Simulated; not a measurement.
# 4-layer alpha-Ga2Se3 ferroelectric layer (AB) in a perpendicular field, part 2 of 2

Aim: how the 4-layer alpha-Ga2Se3 ferroelectric layer (AB) screens a field along its normal, and what the field does to its bands. A positive field points along +c.

Plane-wave DFT, PBE-D3(BJ), built-in PAW.

So far. Step 2 (Relaxation): The lattice constant a goes from 3.840 to 3.790 Å.

### Step 3. Atoms held, field 0, start network

A sawtooth potential applies the field, turning back in the middle of the vacuum. With the dipole correction the typed value is the field outside the slab. The induced dipole is small, so the SCF threshold is tight.

The cell differs from the one that the last finished run ended in (c 102.181 → 52.540 Å).

File input.yaml:

```yaml
crystal:
  lattice:
    - [3.7902661793, 0.0, 0.0]
    - [-1.8951330897, 3.2824667984, 0.0]
    - [0.0, 0.0, 52.540275784]
  atoms:
    - { symbol: Se, position: [0.0, 0.0, 0.1712971595] }
    - { symbol: Ga, position: [0.3333333333, 0.6666666667, 0.1931932505] }
    - { symbol: Se, position: [0.3333333333, 0.6666666667, 0.2378389653] }
    - { symbol: Ga, position: [0.6666666667, 0.3333333333, 0.2678590891] }
    - { symbol: Se, position: [0.0, 0.0, 0.2918817822] }
    - { symbol: Se, position: [0.6666666667, 0.3333333333, 0.3508964811] }
    - { symbol: Ga, position: [0.0, 0.0, 0.3725581835] }
    - { symbol: Se, position: [0.0, 0.0, 0.4173524479] }
    - { symbol: Ga, position: [0.3333333333, 0.6666666667, 0.4471590281] }
    - { symbol: Se, position: [0.6666666667, 0.3333333333, 0.4712561011] }
    - { symbol: Se, position: [0.0, 0.0, 0.5284975039] }
    - { symbol: Ga, position: [0.3333333333, 0.6666666667, 0.5501412355] }
    - { symbol: Se, position: [0.3333333333, 0.6666666667, 0.5949423363] }
    - { symbol: Ga, position: [0.6666666667, 0.3333333333, 0.6247125675] }
    - { symbol: Se, position: [0.0, 0.0, 0.6488268845] }
    - { symbol: Se, position: [0.6666666667, 0.3333333333, 0.7079650969] }
    - { symbol: Ga, position: [0.0, 0.0, 0.7296287415] }
    - { symbol: Se, position: [0.0, 0.0, 0.7744371933] }
    - { symbol: Ga, position: [0.3333333333, 0.6666666667, 0.8046272839] }
    - { symbol: Se, position: [0.6666666667, 0.3333333333, 0.8287028405] }
kpoints:
  mp_grid: { grid: [12, 12, 1] }
  band_path:
    path: [[0, 0, 0], [0.5, 0, 0], [0.33333333, 0.33333333, 0], [0, 0, 0]]
    npoints: 16
hamiltonian:
  xc: pbe
  dispersion: d3bj
scf:
  occupations: { method: fermi_dirac, width: 0.02585 }
  convergence: { dr2_threshold: 1.0e-10 }
efield:
  axis: 3
  dipole_correction: true
  ramp_position: 0.97
  ramp_width: 0.06
  amplitude: 0
output:
  dos: { projected: true, e_range: [-6, 5] }
  write_potential: true
  write_density: true
  volumetric_format: npy
  elf: true
```

On the command line:

```
$ dft run input.yaml --threads 4 --pin off --max-ram 16384MiB --backend cpu --events-out ev --progress --plain --runs-dir out
```

Numbers of over 12 decimals in the logs are rounded to 6 here.

The program printed:

```text
[...]
Crystal: 20 atoms, lattice volume = 653.676 Å³
Basis set: ecut = 420 eV, 12847 PW (Γ)
Bands: 178, of which v1, the nominal top of the filled ones, is band 148 counted from 1 (147 counted from 0)
Symmetry: 6 space group operations
[...]
k-points: 19 of 144 (time reversal used)
[...]
SCF iter   1: F=—  HF=-95909.331003 eV  |F-HF|=—  |Δ(HF+E_count)|=         —  Δρ=1.86e-3  dr2=6.83e-1  ethr=1.77e-3  p=0.008 e·Å  D=2.12e-3 V/Å  ΔV_dip=-0.11 eV  dr2_dipole=1.24e0  V_vac-E_F(+/−)=4.97/5.08 eV  ⟨swp⟩=6.2  Hψ=12249  notcnv=0  defer=160
efield: sawtooth ramp at fractional position 0.9700 (set: `efield.ramp_position`, or a place that a band, a saddle search or an elastic batch's reference lends), width 0.0600; the density the first Hamiltonian is built on has a dipole p = 0.008 e·Å; the dipole correction subtracts the counter field D = 2.12e-3 V/Å, which shifts the + side's vacuum level by -0.11 eV against the − side's; the planar-averaged density in the ramp window peaks in size at 1.4e-5 e/Å³
[...]
SCF iter   2: F=—  HF=-95926.697246 eV  |F-HF|=—  |Δ(HF+E_count)|=    1.74e1  Δρ=5.32e-2  dr2=3.83e3  ethr=2.31e-4  p=-0.550 e·Å  D=-1.52e-1 V/Å  ΔV_dip=8.01 eV  dr2_dipole=6.12e3  V_vac-E_F(+/−)=8.55/0.55 eV  ⟨swp⟩=3.5  Hψ=4553  notcnv=0  defer=442  recentre
[...]
SCF iter  32: F=-95909.184171 eV  HF=-95909.184171 eV  |F-HF|=1.46e-11  |Δ(HF+E_count)|=  4.37e-11  Δρ=4.86e-8  dr2=3.32e-11  ethr=1.00e-12  p=-0.153 e·Å  D=-4.22e-2 V/Å  ΔV_dip=2.22 eV  dr2_dipole=9.21e-12  V_vac-E_F(+/−)=6.00/3.78 eV  ⟨swp⟩=10.8  Hψ=12608  notcnv=0
SCF 1 converged in 32 iterations: F = -95909.184171 eV  dr2 = 3.32e-11
[...]
NSCF: frozen V_eff on 49 k-points
efield: sawtooth ramp at fractional position 0.9700 (kept from the solve that this one continues, or follows in the run), width 0.0600; the density the first Hamiltonian is built on has a dipole p = -0.153 e·Å; the dipole correction subtracts the counter field D = -4.22e-2 V/Å, which shifts the + side's vacuum level by +2.22 eV against the − side's; the planar-averaged density in the ramp window peaks in size at 3.9e-6 e/Å³
[...]
SCF converged after 32 iterations
Free energy (F): -95909.184171 eV
[...]
Internal energy: -95909.180175 eV  (E = F + TS)
E sigma→0 (E₀):  -95909.182173 eV
Entropy (-TS):   -0.003996 eV (-0.200 meV/atom)
Fermi energy:    4.442566 eV
Dipole field:    D = -0.042234 V/Å  (p = -0.152567 e·Å, saw-weighted, corrected)
Work function:   Φ+ = 6.0040 eV   Φ− = 3.7850 eV
Levels:          The Fermi level and band energies are counted from a zero that moves with the ramp; work functions are not
[...]
--- Band table (eV; the first three rows and the last of 19) ---
  k-point 0: bands = [... 144 lower, 4.0989, 4.0989, 4.2325, 4.2325, 4.3477, 4.8690, 5.2403, 5.6357, ... 26 higher]
  k-point 1: bands = [... 144 lower, 3.7927, 4.0195, 4.0473, 4.3903, 4.8283, 5.3587, 5.7269, 5.9959, ... 26 higher]
  k-point 2: bands = [... 144 lower, 3.5965, 3.6998, 4.0967, 4.4349, 5.3374, 5.8127, 6.0678, 6.2118, ... 26 higher]
  k-point 18: bands = [... 144 lower, 2.7138, 3.0940, 3.5108, 3.8909, 5.3121, 5.6008, 5.8597, 6.1774, ... 26 higher]
```

Run time: 4.8 min. Hardware: 4 threads of Arm Neoverse V2, shared host; peak memory 5.2 GiB.

Numbers from this step:

- energy at zero smearing: -95909.1822 eV
- work function, upper face: 6.004 eV
- work function, lower face: 3.785 eV
- dipole along the normal: -0.1526 e·Å
- step between the vacuum levels: 2.219 eV

The electron's electrostatic potential energy less the Fermi level oscillates, so the rows of the table below give means over windows of 4.67 Å about each position, cut where the curve ends. Its maxima inside the range that stand out by 2 % of the span (Å: eV): 12.0: -1.80, 16.8: 0.534, 21.5: -1.40, 26.1: 0.645, 30.8: -1.01, 35.5: 1.31, 40.1: -0.654. Its minima: 9.6: -4.94, 14.2: -4.50, 19.0: -4.48, 23.5: -4.14, 28.3: -4.10, 32.8: -3.74, 37.8: -3.78, 42.3: -3.37.

Running mean over a fixed 2.8 Å (it still follows the layers) of the planar mean; the ramp of the sawtooth is left out. Table of electron's electrostatic potential energy less the Fermi level by z; means over each step:

| z (Å) | electron's electrostatic potential energy less the Fermi level (eV) |
| --- | --- |
| 6.13 | 2.75 |
| 10.80 | -3.20 |
| 15.47 | -2.12 |
| 20.14 | -2.74 |
| 24.81 | -1.90 |
| 29.48 | -2.36 |
| 34.15 | -1.39 |
| 38.82 | -1.97 |
| 43.49 | -0.263 |
| 48.16 | 5.96 |

The density of states has structure finer than the step of the table below, so its rows give means over 0.2 eV, whole bins alone (the curve runs from -6 to 1.99 eV). Peaks (eV: height): -4.26: 17.5, -3.88: 17.2, -3.49: 18.1, -2.47: 16.4, -1.75: 16.9, -1.34: 25.5, -0.57: 15.9.

Table of density of states by energy, zero at the Fermi level; means over each step:

| energy (eV) | density of states (states/eV a cell) |
| --- | --- |
| -5.8 | 2.46 |
| -5.6 | 2.56 |
| -5.4 | 5.22 |
| -5.2 | 6.48 |
| -5.0 | 7.80 |
| -4.8 | 9.30 |
| -4.6 | 10.2 |
| -4.4 | 10.7 |
| -4.2 | 12.5 |
| -4.0 | 12.9 |
| -3.8 | 12.0 |
| -3.6 | 12.8 |
| -3.4 | 13.4 |
| -3.2 | 13.3 |
| -3.0 | 14.1 |
| -2.8 | 13.9 |
| -2.6 | 13.6 |
| -2.4 | 14.5 |
| -2.2 | 13.9 |
| -2.0 | 11.3 |
| -1.8 | 12.8 |
| -1.6 | 11.7 |
| -1.4 | 13.5 |
| -1.2 | 11.6 |
| -1.0 | 11.3 |
| -0.8 | 6.33 |
| -0.6 | 8.47 |
| -0.4 | 5.20 |
| -0.2 | 2.46 |
| 0.0 | 0.915 |
| 0.2 | 1.06 |
| 0.4 | 1.43 |
| 0.6 | 2.85 |
| 0.8 | 5.46 |
| 1.0 | 6.62 |
| 1.2 | 6.98 |
| 1.4 | 9.01 |
| 1.6 | 8.24 |
| 1.8 | 10.7 |

Projected DOS per atom over height of the atomic layer and energy from the Fermi level. Layers: Se Ga Se Ga Se Se Ga Se Ga Se Se Ga Se Ga Se Se Ga Se Ga Se from below.

Ten even steps from '0' (0.00 states/eV) to '9' (2.25 states/eV), each cell a mean:
```
12010231113413212122
23111231221112100011
23121121220001000000
23132000100000000000
01011000000000000000
00000000000000000101
00000000000020100706
00000002010070710405
00101007061040610419
00706104061031720214
00506103162031430313
00306203143031471423
10314303136142461213
40414714236131351111
51423613135111131212
81313612123121142312
62111312114231242422
31111423124242221111
42312423222121100000
42312212110000000000
21322000000000000000
00000000000000000011
```
Columns: height of the atomic layer (Å) from 9 to 43.5 (not evenly spaced); rows upwards: energy from the Fermi level (eV) from -5.96 to 1.96.

Electronic bands along the path, in eV, zero at the Fermi level:

| point | band 145 | band 146 | band 147 | band 148 | band 149 | band 150 | band 151 | band 152 |
| --- | --- | --- | --- | --- | --- | --- | --- | --- |
| Γ | -0.34 | -0.34 | -0.21 | -0.21 | -0.09 | 0.43 | 0.80 | 1.19 |
| halfway | -1.00 | -0.81 | -0.41 | -0.08 | 0.72 | 1.11 | 1.38 | 1.60 |
| M | -1.04 | -1.04 | -0.64 | -0.31 | -0.02 | 0.42 | 0.47 | 0.84 |
| halfway | -1.48 | -1.31 | -0.96 | -0.58 | 0.70 | 1.13 | 1.17 | 1.49 |
| K | -1.73 | -1.35 | -0.93 | -0.55 | 0.87 | 1.16 | 1.42 | 1.73 |
| halfway | -1.11 | -1.04 | -0.76 | -0.66 | 1.11 | 1.56 | 1.84 | 1.92 |
| Γ | -0.34 | -0.34 | -0.21 | -0.21 | -0.09 | 0.43 | 0.80 | 1.19 |

Valence density in the ca plane at fractional y = 0.000, with atoms of Se and Ga within 0.2 Å of it. It is the smooth field of the valence electrons, not physical close to the nuclei.

Values in e/Å³, 6 rows by 16 columns, each cell a mean:
```
 0  0  0  0  0  0  0  8  2  0  0  0  0  4  6  0
 0  0  0  0  0  0  0  0  0  0  0  0  0  0  0  0
 0  0  0  0  0  0  0  0  0  0  0  0  0  0  0  0
 0  0  0  0  0  0  0  0  0  0  0  0  0  0  0  0
 0  0  0  0  0  0  0  1  0  0  0  0  0  1  1  0
 0  0  0  0  0  0  0 15  2  0  0  0  0  7 10  0
```
Columns run along c (16.0 Å, from fractional 0.03 to 0.33 of the cell), rows up along a (3.8 Å). Atoms in or near the plane, at fractional coordinates: Se at (0.17, 0.00), Se at (0.29, 0.00).

ELF in the ca plane at fractional y = 0.000, with atoms of Se and Ga within 0.2 Å of it. It is the smooth field of the valence electrons, not physical close to the nuclei.

Ten even steps from '0' (0.00) to '9' (0.88), each cell a mean:
```
00000000000001258999536863000000003686369971
00000000000000146899888863001121112688889840
00000000000000013678888642113565422468887510
00000000000000000123455432235788632245543101
00000000000000000000122222346789742222110001
00000000000000000011233322236788742233321001
00000000000000002456676532224677522356766300
00000000000000135789888752111343212578888730
00000000000000257999767863000000002687679961
00000000000001358998415763000000003674149972
```
Columns run along c (16.0 Å, from fractional 0.03 to 0.33 of the cell), rows up along a (3.8 Å). Atoms in or near the plane, at fractional coordinates: Se at (0.17, 0.00), Se at (0.29, 0.00).

Electrostatic potential energy in the ca plane at fractional y = 0.000, with atoms of Se and Ga within 0.2 Å of it. With pseudopotentials it is smooth inside the atoms' cores, unlike the true potential.

Ten even steps from '0' (-14 eV) to '9' (9 eV), each cell a mean:
```
99999999999999999840340178999999999611430599
99999999999999999972000478999999998740003799
99999999999999999987545778899988888876457999
99999999999999999998877767888877777778889999
99999999999999999999887666788766776678999999
99999999999999999999887667888777776678899999
99999999999999999998767777899888887777778999
99999999999999999984112678999999988862125899
99999999999999999850110278999999999720211699
99999999999999999830451168999999998602540489
```
Columns run along c (16.0 Å, from fractional 0.03 to 0.33 of the cell; values clipped at the 3rd and 97th percentile), rows up along a (3.8 Å). Atoms in or near the plane, at fractional coordinates: Se at (0.17, 0.00), Se at (0.29, 0.00).

The work function of the upper face is 6.00 eV.

### Step 4. Single point, field 0.1 V/Å

input.yaml: that of step 3 with these lines changed.

```diff
@@ -42,5 +42,4 @@
   ramp_width: 0.06
-  amplitude: 0
+  amplitude: 0.1
 output:
-  dos: { projected: true, e_range: [-6, 5] }
   write_potential: true
@@ -48,2 +47 @@
   volumetric_format: npy
-  elf: true
```

The program printed:

```text
[...]
Crystal: 20 atoms, lattice volume = 653.676 Å³
Basis set: ecut = 420 eV, 12847 PW (Γ)
Bands: 178, of which v1, the nominal top of the filled ones, is band 148 counted from 1 (147 counted from 0)
Symmetry: 6 space group operations
[...]
k-points: 19 of 144 (time reversal used)
[...]
k-point 0: bands = [... 144 lower, 4.1080, 4.1080, 4.2394, 4.2394, 4.3268, 4.8640, 5.2434, 5.6428, ... 26 higher]
  k-point 1: bands = [... 144 lower, 3.8012, 4.0271, 4.0529, 4.3978, 4.8051, 5.3558, 5.7300, 5.9946, ... 26 higher]
  k-point 2: bands = [... 144 lower, 3.6053, 3.7034, 4.1023, 4.4424, 5.3160, 5.8147, 6.0568, 6.2163, ... 26 higher]
  k-point 18: bands = [... 144 lower, 2.7087, 3.0976, 3.5166, 3.9063, 5.3013, 5.6008, 5.8421, 6.1828, ... 26 higher]
[key lines of the parts left out:]
SCF converged after 25 iterations
Free energy (F): -95909.181429 eV
Fermi energy:    4.444981 eV
Dipole field:    D = 0.027068 V/Å  (p = 0.097782 e·Å, saw-weighted, corrected)
```

It took 4.5 min on 4 threads; peak memory 4.5 GiB.

The dipole is 0.0978 e·Å, 0.250 e·Å from its value without field.

### Step 5. Single point, field -0.1 V/Å

input.yaml: that of step 4 with these lines changed.

```diff
@@ -42,3 +42,3 @@
   ramp_width: 0.06
-  amplitude: 0.1
+  amplitude: -0.1
 output:
```

The program printed:

```text
[...]
Crystal: 20 atoms, lattice volume = 653.676 Å³
Basis set: ecut = 420 eV, 12847 PW (Γ)
Bands: 178, of which v1, the nominal top of the filled ones, is band 148 counted from 1 (147 counted from 0)
Symmetry: 6 space group operations
[...]
k-points: 19 of 144 (time reversal used)
[...]
k-point 0: bands = [... 144 lower, 4.0884, 4.0884, 4.2249, 4.2249, 4.3682, 4.8741, 5.2365, 5.6275, ... 26 higher]
  k-point 1: bands = [... 144 lower, 3.7830, 4.0109, 4.0408, 4.3818, 4.8512, 5.3614, 5.7232, 5.9970, ... 26 higher]
  k-point 2: bands = [... 144 lower, 3.5871, 3.6954, 4.0902, 4.4264, 5.3588, 5.8100, 6.0792, 6.2065, ... 26 higher]
  k-point 18: bands = [... 144 lower, 2.7193, 3.0896, 3.5042, 3.8745, 5.3233, 5.5996, 5.8784, 6.1710, ... 26 higher]
[key lines of the parts left out:]
SCF converged after 26 iterations
Free energy (F): -95909.211939 eV
Fermi energy:    4.439605 eV
Dipole field:    D = -0.111497 V/Å  (p = -0.402776 e·Å, saw-weighted, corrected)
```

Elapsed: 4.6 min, on 4 threads; peak memory 4.5 GiB.

The dipole is -0.403 e·Å, -0.250 e·Å from its value without field.

### Step 6. Atoms held, field 0.2 V/Å

input.yaml: that of step 5 with these lines changed.

```diff
@@ -42,3 +42,3 @@
   ramp_width: 0.06
-  amplitude: -0.1
+  amplitude: 0.2
 output:
```

The program printed:

```text
[...]
Crystal: 20 atoms, lattice volume = 653.676 Å³
Basis set: ecut = 420 eV, 12847 PW (Γ)
Bands: 178, of which v1, the nominal top of the filled ones, is band 148 counted from 1 (147 counted from 0)
Symmetry: 6 space group operations
[...]
k-points: 19 of 144 (time reversal used)
[...]
k-point 0: bands = [... 144 lower, 4.1155, 4.1155, 4.2454, 4.2454, 4.3057, 4.8592, 5.2460, 5.6488, ... 26 higher]
  k-point 1: bands = [... 144 lower, 3.8083, 4.0336, 4.0575, 4.4041, 4.7819, 5.3529, 5.7323, 5.9932, ... 26 higher]
  k-point 2: bands = [... 144 lower, 3.6135, 3.7063, 4.1069, 4.4487, 5.2948, 5.8160, 6.0460, 6.2200, ... 26 higher]
  k-point 18: bands = [... 144 lower, 2.7039, 3.1005, 3.5213, 3.9204, 5.2910, 5.5997, 5.8255, 6.1873, ... 26 higher]
[key lines of the parts left out:]
SCF converged after 25 iterations
Free energy (F): -95909.203732 eV
Fermi energy:    4.446482 eV
Dipole field:    D = 0.096422 V/Å  (p = 0.348317 e·Å, saw-weighted, corrected)
```

Wall time 4.5 min (4 threads); peak memory 4.5 GiB; 18 min of CPU time.

The dipole is 0.348 e·Å, 0.501 e·Å from its value without field.

### Step 7. Atoms held, field 0.3 V/Å

input.yaml: that of step 6 with these lines changed.

```diff
@@ -42,3 +42,3 @@
   ramp_width: 0.06
-  amplitude: 0.2
+  amplitude: 0.3
 output:
```

The program printed:

```text
[...]
Crystal: 20 atoms, lattice volume = 653.676 Å³
Basis set: ecut = 420 eV, 12847 PW (Γ)
Bands: 178, of which v1, the nominal top of the filled ones, is band 148 counted from 1 (147 counted from 0)
Symmetry: 6 space group operations
[...]
k-points: 19 of 144 (time reversal used)
[...]
k-point 0: bands = [... 144 lower, 4.1213, 4.1213, 4.2503, 4.2503, 4.2844, 4.8544, 5.2480, 5.6536, ... 26 higher]
  k-point 1: bands = [... 144 lower, 3.8140, 4.0388, 4.0611, 4.4092, 4.7586, 5.3498, 5.7339, 5.9917, ... 26 higher]
  k-point 2: bands = [... 144 lower, 3.6209, 3.7084, 4.1105, 4.4537, 5.2737, 5.8166, 6.0349, 6.2229, ... 26 higher]
  k-point 18: bands = [... 144 lower, 2.6994, 3.1026, 3.5251, 3.9332, 5.2810, 5.5975, 5.8102, 6.1909, ... 26 higher]
[key lines of the parts left out:]
SCF converged after 25 iterations
Free energy (F): -95909.251102 eV
Fermi energy:    4.446945 eV
Dipole field:    D = 0.165849 V/Å  (p = 0.599121 e·Å, saw-weighted, corrected)
```

It took 4.7 min on 4 threads; peak memory 4.5 GiB; 19 min of CPU time.

The dipole is 0.599 e·Å, 0.752 e·Å from its value without field.

### Step 8. Response, atoms held

This step: plane-wave DFT, PBE-D3(BJ), built-in PAW; response to a field along the normal, atoms held.

The dipoles give the slope, and the difference of two potentials shows where the field is screened.

This step gave:

```
equivalent conductor thickness p/(ε₀AE) : 36.40 Å
distance between the outer atoms        : 34.54 Å
```

Table of dipole of the cell by applied field:

| applied field (V/Å) | dipole of the cell (e·Å) |
| --- | --- |
| -0.100 | -0.403 |
| 0.000 | -0.153 |
| 0.100 | 0.0978 |
| 0.200 | 0.348 |
| 0.300 | 0.599 |

Local field over the applied field, running mean. From the potentials at -0.1 and 0.1 V/Å; running mean over 2.8 Å. The local field over applied field by z:

z (Å), local field over applied field and a bar from the least value:
```
        6      0.955 ##############################
        8      0.464 ###############
       10      0.078 ###
       12      0.049 ##
       14      0.018 #
       16      0.012 #
       18      0.009 #
       20      0.002 
       22      0.001 
       24      0.001 
       26      0.004 
       28      0.002 
       30      0.002 
       32      0.001 
       34      0.003 
       36      0.005 #
       38     -0.004 
       40     -0.011 
       42      0.031 #
       44      0.300 ##########
       46      0.891 ############################
```

The induced electron density oscillates, so the rows of the table below give means over windows of 3.21 Å about each position, cut where the curve ends. Its maxima inside the range that stand out by 2 % of the span (Å: e/Å³ per V/Å): 8.0: 0.00344, 11.2: 7.1e-4, 12.3: 5.6e-4, 14.3: 3.3e-4, 15.5: 1.5e-4, 17.5: 1.1e-4, 39.1: 2.1e-4, 42.5: 9.5e-4. Its minima: 10.2: -0.00131, 12.0: 2.5e-4, 13.1: -6.9e-4, 14.9: -1.3e-4, 16.3: -1.7e-4, 19.6: -6.0e-5, 41.2: -7.2e-4, 44.7: -0.00324.

Electrons, planar mean, per unit field. Induced electron density against z; means over each step:

| z (Å) | induced electron density (e/Å³ per V/Å) |
| --- | --- |
| 5.69 | 3.4e-4 |
| 8.90 | 0.00116 |
| 12.11 | 1.4e-4 |
| 15.32 | 3.7e-5 |
| 18.53 | 2.9e-5 |
| 21.74 | 6.3e-6 |
| 24.95 | -9.2e-6 |
| 28.16 | 6.7e-6 |
| 31.37 | 3.3e-6 |
| 34.58 | -8.4e-6 |
| 37.79 | 6.1e-5 |
| 41.00 | -2.4e-5 |
| 44.21 | -0.00163 |
| 47.42 | -1.9e-4 |

By hand: between -0.1 and 0.1 V/Å the dipole changes by 0.5006 e·Å, a slope of 2.503 e·Å²/V. A perfect conductor of thickness t has p = ε₀AEt, so t = 180.95 × 2.503 / 12.441 = 36.40 Å (e/ε₀ = 180.95 V·Å, A in Å²).

The induced dipole is that of a conductor 36.40 Å thick.

### Step 9. Results

```yaml
gap_without_field: none
work_function_upper_face: 6.00 eV
step_between_the_vacuum_levels: 2.22 eV
equivalent_conductor_thickness_atoms_held: 36.4 Å
```

In words: The induced dipole equals that of a perfect conductor 36.40 Å thick, while the outer atoms lie 34.54 Å apart. The two faces differ: the vacuum level above lies 2.22 eV higher than the one below. There is no gap over 0.03 eV, with or without the field. Spin-orbit coupling is left out.

[Logs are printed without paths, hosts, clocks, repeated set-up lines and the standing remarks that a program may print on its own settings, such as how far it seeks lower states.]

[Hosts, paths, dates, database ids (printed as entryN), source tags and the programs' standing remarks are cut or masked in the printed files.]

[Maps of the electrostatic potential energy from the program leave out the sawtooth potential of an applied field or a dipole correction, so their vacuum need not be flat; planar profiles and work functions include it.]

[The density of states shown here was stored with 400 of the rows of the run's finer table, so its peaks can read low, often by over a quarter, or be missed, and its means over a window can be off by a tenth or more.]
